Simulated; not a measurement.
# A thicker film of GaP (110) from five thinner ones

In a field along its normal an insulating film takes a dipole p. Written as a length, p/(ε₀AE), it should grow by 1 − 1/ε for each ångström added.

Set-up. Plane waves with PAW datasets (the program's set soft_2), PBEsol; zincblende films relaxed at a bulk in-plane lattice constant near the measured one, then held in weak fields of both signs with a dipole correction (A is the cell's area, E the outer field).

| run | distance between the outer atoms (Å) | p/(ε₀AE) (Å) |
| --- | --- | --- |
| 5 units | 8.082 | 9.413 |
| 6 units | 10.017 | 11.179 |
| 8 units | 13.854 | 14.654 |
| 9 units | 15.772 | 16.388 |
| 12 units | 21.535 | 21.611 |
| 16 units | 29.217 | ? |

**Question.** What value belongs in the row marked “?”, and how far can the other rows tell?

A least-squares line through the 5 rows shown has slope 0.9064 and intercept 2.0935; no row lies more than 0.006 Å off it. That slope means ε = 1/(1 − 0.9064) = 10.68. At 29.217 it gives 0.9064 × 29.217 + 2.0935 = 28.576 Å, beyond the rows fitted. Rounding and scatter of the rows alone allow about ±0.014 Å there.

The run itself gives 28.570 Å: a miss of −0.006 Å, or 0.0 % of the value. The length is met to within 1 %, though ε is more sensitive than the length: the two thickest films give ε = 10.63.

**Limits.** This is the electronic response alone. A unit is one step of the cut along the normal (a plane, a pair of planes or a cell), and the layers relax along it, away from their bulk spacing where the functional's lattice constant differs from the one held.

Wall times in the study that this comes from, which may hold more runs than are used here (PBEsol, GaP, k-mesh 8×6×1, cutoff 420 eV), all on 16 threads of Arm Neoverse V1, shared host:

| run | atoms | runs | wall time |
| --- | --- | --- | --- |
| relaxation of atoms | 10 | 3 | 15 to 34 s each |
| SCF | 10 | 3 | 8.1 to 8.3 s each |
| relaxation of atoms | 12 | 1 | 43 s |
| SCF | 12 | 3 | 10 to 11 s each |
| relaxation of atoms | 16 | 3 | 36 to 74 s each |
| SCF | 16 | 3 | 17 to 20 s each |
| relaxation of atoms | 18 | 1 | 1.7 min |
| SCF | 18 | 3 | 23 to 25 s each |
| relaxation of atoms | 24 | 3 | 77 s to 2.8 min each |
| SCF | 24 | 3 | 40 to 44 s each |
| relaxation of atoms | 32 | 1 | 5.3 min |
| SCF and DOS | 32 | 1 | 83 s |
| SCF | 32 | 2 | 81 to 82 s each |
